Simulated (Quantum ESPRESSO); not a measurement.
# Carriers in C, part 3 of 5

Aim: where do the bands of C have their extrema, how heavy are electrons and holes, and what Seebeck coefficient follows?

Quantum ESPRESSO 7.5; DFT PBEsol, scalar-relativistic, plane waves, GBRV ultrasoft pseudopotentials.

So far, gap on the ground-state mesh (eV): step 2 (a first look on a coarse mesh) 4.01; step 3 (relaxation) 4.07. The relaxed cell has a = 3.554 Å (conventional setting).

## 4. Ground state

The self-consistent density of the unstrained cell, on which its band runs build.

Contents of scf.in:

```
&CONTROL
  calculation = 'scf'
  prefix      = 'x'
  outdir      = './tmp'
  pseudo_dir  = './pseudo'
  tprnfor     = .true.
  tstress     = .true.
/
&SYSTEM
  ibrav       = 0
  nat         = 2
  ntyp        = 1
  ecutwfc     = 45.0
  ecutrho     = 270.0
  occupations = 'fixed'
  nbnd        = 6
/
&ELECTRONS
  conv_thr         = 1.0d-12
  mixing_beta      = 0.7
  electron_maxstep = 100
/
ATOMIC_SPECIES
 C      12.0110  C.upf
CELL_PARAMETERS angstrom
     0.000000000    1.777041141    1.777041141
     1.777041141    0.000000000    1.777041141
     1.777041141    1.777041141    0.000000000
ATOMIC_POSITIONS crystal
 C      0.000000000   0.000000000   0.000000000
 C      0.250000000   0.250000000   0.250000000
K_POINTS automatic
 10 10 10 0 0 0
```

On the command line:

```
> OMP_NUM_THREADS=1 mpirun -n 8 pw.x -nk 8 -in scf.in > scf.out
```

What it wrote:

```text
[banner, memory and clock lines left out]
Program PWSCF v.7.5

     Message from routine setup:
     using ibrav=0 with symmetry is DISCOURAGED, use correct ibrav instead

     G-vector sticks info

     bravais-lattice index     =            0
     lattice parameter (alat)  =       4.7491  a.u.
     unit-cell volume          =      75.7389 (a.u.)^3
     number of atoms/cell      =            2
     number of atomic types    =            1
     number of electrons       =         8.00
     number of Kohn-Sham states=            6
     kinetic-energy cutoff     =      45.0000  Ry
     charge density cutoff     =     270.0000  Ry
     scf convergence threshold =      1.0E-12
     mixing beta               =       0.7000
     number of iterations used =            8  plain     mixing
     Exchange-correlation= SLA  PW   PSX  PSC
                           (   1   4  10   8   0   0   0)

     celldm(1)=   4.749100  celldm(2)=   0.000000  celldm(3)=   0.000000
     celldm(4)=   0.000000  celldm(5)=   0.000000  celldm(6)=   0.000000

     crystal axes: (cart. coord. in units of alat)
               a(1) = (   0.000000   0.707107   0.707107 )
               a(2) = (   0.707107   0.000000   0.707107 )
               a(3) = (   0.707107   0.707107   0.000000 )

     reciprocal axes: (cart. coord. in units 2 pi/alat)
               b(1) = ( -0.707107  0.707107  0.707107 )
               b(2) = (  0.707107 -0.707107  0.707107 )
               b(3) = (  0.707107  0.707107 -0.707107 )

     PseudoPot. # 1 for C  read from file:
     ./pseudo/C.upf
     Pseudo is Ultrasoft + core correction, Zval =  4.0
     Using radial grid of  721 points,  4 beta functions with:
                l(1) =   0
                l(2) =   0
                l(3) =   1
                l(4) =   1
     Q(r) pseudized with  8 coefficients,  rinner =    1.100   1.100   1.100

     atomic species   valence    mass     pseudopotential
     C                 4.00    12.01100     C ( 1.00)

     48 Sym. Ops., with inversion, found (24 have fractional translation)

   Cartesian axes

     site n.     atom                  positions (alat units)
         1        C      tau(   1) = (   0.0000000   0.0000000   0.0000000  )
         2        C      tau(   2) = (   0.3535534   0.3535534   0.3535534  )

     number of k points=    47
                       cart. coord. in units 2pi/alat
        k(    1) = (   0.0000000   0.0000000   0.0000000), wk =   0.0020000
        k(    2) = (   0.0707107   0.0707107  -0.0707107), wk =   0.0160000
        k(    3) = (   0.1414214   0.1414214  -0.1414214), wk =   0.0160000
        k(    4) = (   0.2121320   0.2121320  -0.2121320), wk =   0.0160000
        k(    5) = (   0.2828427   0.2828427  -0.2828427), wk =   0.0160000
        k(    6) = (  -0.3535534  -0.3535534   0.3535534), wk =   0.0080000
        k(    7) = (   0.1414214  -0.0000000   0.0000000), wk =   0.0120000
        k(    8) = (   0.2121320   0.0707107  -0.0707107), wk =   0.0480000
        k(    9) = (   0.2828427   0.1414214  -0.1414214), wk =   0.0480000
        k(   10) = (   0.3535534   0.2121320  -0.2121320), wk =   0.0480000
        k(   11) = (  -0.2828427  -0.4242641   0.4242641), wk =   0.0480000
        k(   12) = (  -0.2121320  -0.3535534   0.3535534), wk =   0.0480000
        k(   13) = (  -0.1414214  -0.2828427   0.2828427), wk =   0.0480000
        k(   14) = (  -0.0707107  -0.2121320   0.2121320), wk =   0.0480000
        k(   15) = (   0.0000000  -0.1414214   0.1414214), wk =   0.0240000
        k(   16) = (   0.2828427  -0.0000000   0.0000000), wk =   0.0120000
[...]
k(   40) = (   0.0000000  -0.2828427   0.4242641), wk =   0.0480000
        k(   41) = (  -0.1414214  -0.5656854   0.7071068), wk =   0.0480000
        k(   42) = (  -0.0707107  -0.4949747   0.6363961), wk =   0.0960000
        k(   43) = (   0.0000000  -0.4242641   0.5656854), wk =   0.0480000
        k(   44) = (  -0.7071068   0.1414214   0.0000000), wk =   0.0240000
        k(   45) = (  -0.1414214  -0.4242641   0.7071068), wk =   0.0480000
        k(   46) = (  -0.0707107  -0.3535534   0.6363961), wk =   0.0480000
        k(   47) = (  -0.7071068   0.2828427   0.0000000), wk =   0.0240000

     Dense  grid:     5769 G-vectors     FFT dimensions: (  32,  32,  32)

     Smooth grid:     3119 G-vectors     FFT dimensions: (  24,  24,  24)

     Initial potential from superposition of free atoms

     starting charge       7.9999, renormalised to       8.0000
     Starting wfcs are    8 randomized atomic wfcs

     per-process dynamical memory:     9.3 Mb

     Self-consistent Calculation

     iteration #  1     ecut=    45.00 Ry     beta= 0.70
     Davidson diagonalization with overlap
     ethr =  1.00E-02,  avg # of iterations =  2.4

     total energy              =     -22.93892816 Ry
     estimated scf accuracy    <       0.11799251 Ry

     iteration #  2     ecut=    45.00 Ry     beta= 0.70
     Davidson diagonalization with overlap
     ethr =  1.47E-03,  avg # of iterations =  1.4

     total energy              =     -22.94715411 Ry
     estimated scf accuracy    <       0.00229140 Ry

     iteration #  3     ecut=    45.00 Ry     beta= 0.70
     Davidson diagonalization with overlap
     ethr =  2.86E-05,  avg # of iterations =  5.0

     total energy              =     -22.94757830 Ry
     estimated scf accuracy    <       0.00003735 Ry

     iteration #  4     ecut=    45.00 Ry     beta= 0.70
     Davidson diagonalization with overlap
     ethr =  4.67E-07,  avg # of iterations =  3.4

     total energy              =     -22.94758841 Ry
     estimated scf accuracy    <       0.00000046 Ry

     iteration #  5     ecut=    45.00 Ry     beta= 0.70
     Davidson diagonalization with overlap
     ethr =  5.73E-09,  avg # of iterations =  2.7

     total energy              =     -22.94758862 Ry
     estimated scf accuracy    <          8.8E-09 Ry

     iteration #  6     ecut=    45.00 Ry     beta= 0.70
     Davidson diagonalization with overlap
     ethr =  1.10E-10,  avg # of iterations =  2.6

     total energy              =     -22.94758862 Ry
     estimated scf accuracy    <          8.2E-10 Ry

     iteration #  7     ecut=    45.00 Ry     beta= 0.70
     Davidson diagonalization with overlap
     ethr =  1.03E-11,  avg # of iterations =  2.0

     total energy              =     -22.94758862 Ry
     estimated scf accuracy    <          1.8E-12 Ry

     iteration #  8     ecut=    45.00 Ry     beta= 0.70
     Davidson diagonalization with overlap
     ethr =  1.00E-13,  avg # of iterations =  3.2

     End of self-consistent calculation

          k = 0.0000 0.0000 0.0000 (   387 PWs)   bands (ev):

    -8.1302  13.5225  13.5225  13.5225  19.0904  19.0904

          k = 0.0707 0.0707-0.0707 (   375 PWs)   bands (ev):

    -7.8509  11.8224  13.0668  13.0668  19.6878  19.6878

          k = 0.1414 0.1414-0.1414 (   380 PWs)   bands (ev):

    -7.0177   8.5808  12.1764  12.1764  20.8309  20.8309

          k = 0.2121 0.2121-0.2121 (   380 PWs)   bands (ev):

    -5.6491   5.1456  11.3763  11.3763  21.6480  21.6481

          k = 0.2828 0.2828-0.2828 (   386 PWs)   bands (ev):

    -3.8109   1.9727  10.8595  10.8595  21.9222  21.9222

          k =-0.3536-0.3536 0.3536 (   392 PWs)   bands (ev):

    -2.2399  -0.0565  10.6831  10.6831  21.9525  21.9525

          k = 0.1414-0.0000 0.0000 (   371 PWs)   bands (ev):

    -7.7579  12.2681  12.2681  12.6589  18.8061  20.6629

          k = 0.2121 0.0707-0.0707 (   374 PWs)   bands (ev):

    -7.1095   9.7106  11.2850  12.1784  19.2344  21.9951

          k = 0.2828 0.1414-0.1414 (   376 PWs)   bands (ev):

    -5.9190   6.4041  10.5309  11.2977  20.2772  22.8771

          k = 0.3536 0.2121-0.2121 (   385 PWs)   bands (ev):

    -4.2283   3.1678  10.1526  10.4155  20.9828  23.1293

          k =-0.2828-0.4243 0.4243 (   389 PWs)   bands (ev):

    -2.3110   0.5133   9.7710  10.1845  21.3784  22.8680

          k =-0.2121-0.3536 0.3536 (   391 PWs)   bands (ev):

    -2.9139   1.2684   9.4700  10.6048  21.7878  22.4462

          k =-0.1414-0.2828 0.2828 (   382 PWs)   bands (ev):

    -4.8427   4.2247   9.5666  11.3471  21.8387  22.1478

          k =-0.0707-0.2121 0.2121 (   384 PWs)   bands (ev):

    -6.3749   7.5344  10.0791  12.2704  20.8666  22.0472

          k = 0.0000-0.1414 0.1414 (   379 PWs)   bands (ev):

    -7.3870  10.5621  11.1424  13.0426  19.8438  20.8814

          k = 0.2828-0.0000 0.0000 (   379 PWs)   bands (ev):

    -6.6482  10.2353  10.2353  10.4471  18.1928  23.6121

          k = 0.3536 0.0707-0.0707 (   378 PWs)   bands (ev):

[...]
k = 0.4243 0.1414-0.1414 (   384 PWs)   bands (ev):

[...]
k =-0.2121-0.4950 0.4950 (   385 PWs)   bands (ev):

[...]
k =-0.1414-0.4243 0.4243 (   389 PWs)   bands (ev):

[...]
k =-0.0707-0.3536 0.3536 (   387 PWs)   bands (ev):

[...]
k = 0.0000-0.2828 0.2828 (   391 PWs)   bands (ev):

[...]
k = 0.4243 0.0000-0.0000 (   379 PWs)   bands (ev):

[...]
k = 0.4950 0.0707-0.0707 (   386 PWs)   bands (ev):

[...]
k =-0.1414-0.5657 0.5657 (   387 PWs)   bands (ev):

[...]
k =-0.0707-0.4950 0.4950 (   389 PWs)   bands (ev):

[...]
k =-0.0000-0.4243 0.4243 (   387 PWs)   bands (ev):

[...]
k = 0.5657-0.0000 0.0000 (   383 PWs)   bands (ev):

[...]
k =-0.0707-0.6364 0.6364 (   389 PWs)   bands (ev):

[...]
k = 0.0000-0.5657 0.5657 (   385 PWs)   bands (ev):

[...]
k =-0.7071 0.0000 0.0000 (   388 PWs)   bands (ev):

[...]
k = 0.2828 0.1414 0.0000 (   379 PWs)   bands (ev):

[...]
k = 0.3536 0.2121-0.0707 (   385 PWs)   bands (ev):

[...]
k =-0.2828-0.4243 0.5657 (   386 PWs)   bands (ev):

[...]
k =-0.2121-0.3536 0.4950 (   388 PWs)   bands (ev):

[...]
k = 0.4243 0.1414-0.0000 (   389 PWs)   bands (ev):

[...]
k =-0.2121-0.4950 0.6364 (   396 PWs)   bands (ev):

[...]
k =-0.1414-0.4243 0.5657 (   385 PWs)   bands (ev):

[...]
k =-0.0707-0.3536 0.4950 (   389 PWs)   bands (ev):

[...]
k = 0.0000-0.2828 0.4243 (   390 PWs)   bands (ev):

[...]
k =-0.1414-0.5657 0.7071 (   393 PWs)   bands (ev):

[...]
k =-0.0707-0.4950 0.6364 (   386 PWs)   bands (ev):

[...]
k = 0.0000-0.4243 0.5657 (   387 PWs)   bands (ev):

     0.0974   2.2233   4.0131   7.6171  20.6562  25.7782

          k =-0.7071 0.1414 0.0000 (   384 PWs)   bands (ev):

     0.9126   0.9126   6.3873   6.3873  19.5921  19.5921

          k =-0.1414-0.4243 0.7071 (   392 PWs)   bands (ev):

    -1.1123   3.3196   5.0475   7.0111  22.4480  23.2445

          k =-0.0707-0.3536 0.6364 (   388 PWs)   bands (ev):

     0.2984   2.0708   4.7371   6.4142  22.8647  24.0753

          k =-0.7071 0.2828 0.0000 (   388 PWs)   bands (ev):

     1.4068   1.4068   5.2270   5.2270  22.8276  22.8276

     highest occupied, lowest unoccupied level (ev):    13.5225   17.5903

!    total energy              =     -22.94758862 Ry
     estimated scf accuracy    <          3.9E-14 Ry

     The total energy is the sum of the following terms:
     one-electron contribution =       8.16984921 Ry
     hartree contribution      =       1.88762931 Ry
     xc contribution           =      -7.33929545 Ry
     ewald contribution        =     -25.66577171 Ry

     convergence has been achieved in   8 iterations

     Forces acting on atoms (cartesian axes, Ry/au):

     atom    1 type  1   force =     0.00000000   -0.00000000   -0.00000000
     atom    2 type  1   force =    -0.00000000   -0.00000000    0.00000000

     Total force =     0.000000     Total SCF correction =     0.000000

     Computing stress (Cartesian axis) and pressure

          total   stress  (Ry/bohr**3)                   (kbar)     P=        0.31
   0.00000209   0.00000000   0.00000000            0.31        0.00        0.00
   0.00000000   0.00000209   0.00000000            0.00        0.31        0.00
   0.00000000   0.00000000   0.00000209            0.00        0.00        0.31

     XML data file, charge density, pseudopotentials, collected wavefunctions
```

It took 1.2 s on 8 MPI ranks of Arm Neoverse V1, shared host; peak memory 0.08 GiB; 8.6 s of CPU time.

This step gave:

```
free energy     : -312.2178 eV
energy per atom : -156.1089 eV
pressure        : 0.031 GPa
```

At this level the gap is 4.07 eV on the k-mesh of the self-consistent run, which can miss the band edges.

## 5. Band mesh and path

A mesh of 18×18×18 points at fixed density shows where the extrema lie and feeds the interpolation.

Contents of nscf.in:

```
&CONTROL
  verbosity = 'high'
  calculation = 'nscf'
  prefix      = 'x'
  outdir      = './tmp'
  pseudo_dir  = './pseudo'
/
&SYSTEM
  nbnd = 12
  ibrav       = 0
  nat         = 2
  ntyp        = 1
  ecutwfc     = 45.0
  ecutrho     = 270.0
  occupations = 'fixed'
/
&ELECTRONS
  diago_full_acc = .true.
  diago_thr_init = 1.0d-9
  conv_thr         = 1.0d-12
  mixing_beta      = 0.7
  electron_maxstep = 100
/
ATOMIC_SPECIES
 C      12.0110  C.upf
CELL_PARAMETERS angstrom
     0.000000000    1.777041141    1.777041141
     1.777041141    0.000000000    1.777041141
     1.777041141    1.777041141    0.000000000
ATOMIC_POSITIONS crystal
 C      0.000000000   0.000000000   0.000000000
 C      0.250000000   0.250000000   0.250000000
K_POINTS automatic
 18 18 18 0 0 0
```

On the command line:

```
> OMP_NUM_THREADS=1 mpirun -n 8 pw.x -nk 8 -in nscf.in > nscf.out
```

What it wrote:

```text
[banner, memory and clock lines left out]
Program PWSCF v.7.5

     Atomic positions and unit cell read from directory:
     ./tmp/x.save/

     Message from routine setup:
     using ibrav=0 with symmetry is DISCOURAGED, use correct ibrav instead

     G-vector sticks info

     bravais-lattice index     =            0
     lattice parameter (alat)  =       4.7491  a.u.
     unit-cell volume          =      75.7389 (a.u.)^3
     number of atoms/cell      =            2
     number of atomic types    =            1
     number of electrons       =         8.00
     number of Kohn-Sham states=           12
     kinetic-energy cutoff     =      45.0000  Ry
     charge density cutoff     =     270.0000  Ry
     Exchange-correlation= SLA  PW   PSX  PSC
                           (   1   4  10   8   0   0   0)

     celldm(1)=   4.749100  celldm(2)=   0.000000  celldm(3)=   0.000000
     celldm(4)=   0.000000  celldm(5)=   0.000000  celldm(6)=   0.000000

     crystal axes: (cart. coord. in units of alat)
               a(1) = (   0.000000   0.707107   0.707107 )
               a(2) = (   0.707107   0.000000   0.707107 )
               a(3) = (   0.707107   0.707107   0.000000 )

     reciprocal axes: (cart. coord. in units 2 pi/alat)
               b(1) = ( -0.707107  0.707107  0.707107 )
               b(2) = (  0.707107 -0.707107  0.707107 )
               b(3) = (  0.707107  0.707107 -0.707107 )

     PseudoPot. # 1 for C  read from file:
     ./pseudo/C.upf
     Pseudo is Ultrasoft + core correction, Zval =  4.0
     Using radial grid of  721 points,  4 beta functions with:
                l(1) =   0
                l(2) =   0
                l(3) =   1
                l(4) =   1
     Q(r) pseudized with  8 coefficients,  rinner =    1.100   1.100   1.100

     atomic species   valence    mass     pseudopotential
     C                 4.00    12.01100     C ( 1.00)

     48 Sym. Ops., with inversion, found (24 have fractional translation)

   Cartesian axes

     site n.     atom                  positions (alat units)
         1        C      tau(   1) = (   0.0000000   0.0000000   0.0000000  )
         2        C      tau(   2) = (   0.3535534   0.3535534   0.3535534  )

   Crystallographic axes

     site n.     atom                  positions (cryst. coord.)
         1        C      tau(   1) = (  0.0000000  0.0000000  0.0000000  )
         2        C      tau(   2) = (  0.2500000  0.2500000  0.2500000  )

     number of k points=   195
                       cart. coord. in units 2pi/alat
        k(    1) = (   0.0000000   0.0000000   0.0000000), wk =   0.0003429
        k(    2) = (   0.0392837   0.0392837  -0.0392837), wk =   0.0027435
        k(    3) = (   0.0785674   0.0785674  -0.0785674), wk =   0.0027435
        k(    4) = (   0.1178511   0.1178511  -0.1178511), wk =   0.0027435
        k(    5) = (   0.1571348   0.1571348  -0.1571348), wk =   0.0027435
        k(    6) = (   0.1964186   0.1964186  -0.1964186), wk =   0.0027435
        [...]

                       cryst. coord.
        k(    1) = (   0.0000000   0.0000000   0.0000000), wk =   0.0003429
        k(    2) = (  -0.0000000  -0.0000000   0.0555556), wk =   0.0027435
        k(    3) = (  -0.0000000  -0.0000000   0.1111111), wk =   0.0027435
        k(    4) = (   0.0000000   0.0000000   0.1666667), wk =   0.0027435
        k(    5) = (  -0.0000000  -0.0000000   0.2222222), wk =   0.0027435
        k(    6) = (  -0.0000000  -0.0000000   0.2777778), wk =   0.0027435
        [...]

     Dense  grid:     5769 G-vectors     FFT dimensions: (  32,  32,  32)

     Smooth grid:     3119 G-vectors     FFT dimensions: (  24,  24,  24)

     Dynamical RAM for                 wfc:       0.07 MB

     Dynamical RAM for     wfc (w. buffer):       0.07 MB

     Dynamical RAM for           str. fact:       0.09 MB

     Dynamical RAM for           local pot:       0.00 MB

     Dynamical RAM for          nlocal pot:       0.09 MB

     Dynamical RAM for                qrad:       0.38 MB

     Dynamical RAM for          rho,v,vnew:       1.01 MB

     Dynamical RAM for           G-vectors:       0.35 MB

     Dynamical RAM for          h,s,v(r/c):       0.03 MB

     Dynamical RAM for          <psi|beta>:       0.00 MB

     Dynamical RAM for                 psi:       0.14 MB

     Dynamical RAM for                hpsi:       0.14 MB

     Dynamical RAM for                spsi:       0.14 MB

     Dynamical RAM for      wfcinit/wfcrot:       0.14 MB

     Dynamical RAM for           addusdens:       0.57 MB

     The potential is recalculated from file :
     ./tmp/x.save/charge-density

     Starting wfcs are    8 randomized atomic wfcs +    4 random wfcs

     Band Structure Calculation
     Davidson diagonalization with overlap

     Computing kpt #:     1  of    25 on this pool

     Computing kpt #:     2  of    25 on this pool

     Computing kpt #:     3  of    25 on this pool

     Computing kpt #:     4  of    25 on this pool

     Computing kpt #:     5  of    25 on this pool

     Computing kpt #:     6  of    25 on this pool

     Computing kpt #:     7  of    25 on this pool

     Computing kpt #:     8  of    25 on this pool

     Computing kpt #:     9  of    25 on this pool

     Computing kpt #:    10  of    25 on this pool

     Computing kpt #:    11  of    25 on this pool

     Computing kpt #:    12  of    25 on this pool

     Computing kpt #:    13  of    25 on this pool

     Computing kpt #:    14  of    25 on this pool

     Computing kpt #:    15  of    25 on this pool

     Computing kpt #:    16  of    25 on this pool

     Computing kpt #:    17  of    25 on this pool

     Computing kpt #:    18  of    25 on this pool

     Computing kpt #:    19  of    25 on this pool

     Computing kpt #:    20  of    25 on this pool

     Computing kpt #:    21  of    25 on this pool

     Computing kpt #:    22  of    25 on this pool

     Computing kpt #:    23  of    25 on this pool

     Computing kpt #:    24  of    25 on this pool

     Computing kpt #:    25  of    25 on this pool

     ethr =  1.00E-09,  avg # of iterations = 14.9

     End of band structure calculation

          k = 0.0000 0.0000 0.0000 (   387 PWs)   bands (ev):

    -8.1302  13.5225  13.5225  13.5225  19.0904  19.0904  19.0904  27.1507
    32.6275  40.1419  40.1419  40.8984

          k = 0.0393 0.0393-0.0393 (   375 PWs)   bands (ev):

    -8.0439  12.9230  13.3679  13.3679  19.2923  19.2923  19.4608  27.2153
    32.7789  38.6465  38.6465  40.5471

          k = 0.0786 0.0786-0.0786 (   375 PWs)   bands (ev):

    -7.7855  11.4980  12.9761  12.9761  19.8073  19.8073  20.2167  27.4061
    33.1721  37.2264  37.2264  39.8316

          k = 0.1179 0.1179-0.1179 (   380 PWs)   bands (ev):

    -7.3562   9.7175  12.4801  12.4801  20.4528  20.4528  20.9483  27.7072
    33.6370  36.2646  36.2646  39.2219

     [... levels at further points cut ...]
          k =-0.7071 0.3143-0.0000 (   388 PWs)   bands (ev):

     1.4801   1.4801   5.0841   5.0841  23.5475  23.5475  26.4367  26.4367
    34.9189  34.9189  43.9673  43.9673

     highest occupied, lowest unoccupied level (ev):    13.5225   17.5717

     XML data file, pseudopotentials, collected wavefunctions
```

It took 1.9 s on 8 MPI ranks; peak memory 0.08 GiB; 14 s of CPU time.

Numbers from this step:

- gap on the band mesh: 4.049 eV

[end of part 3 of 5]

[Launcher and loader lines and one remark on files are left out of these logs.]

[Logs are printed without paths, hosts, clocks, repeated set-up lines and the standing remarks that a program may print on its own settings, such as how far it seeks lower states.]

[Hosts, paths, dates, database ids (printed as entryN), source tags and the programs' standing remarks are cut or masked in the printed files.]
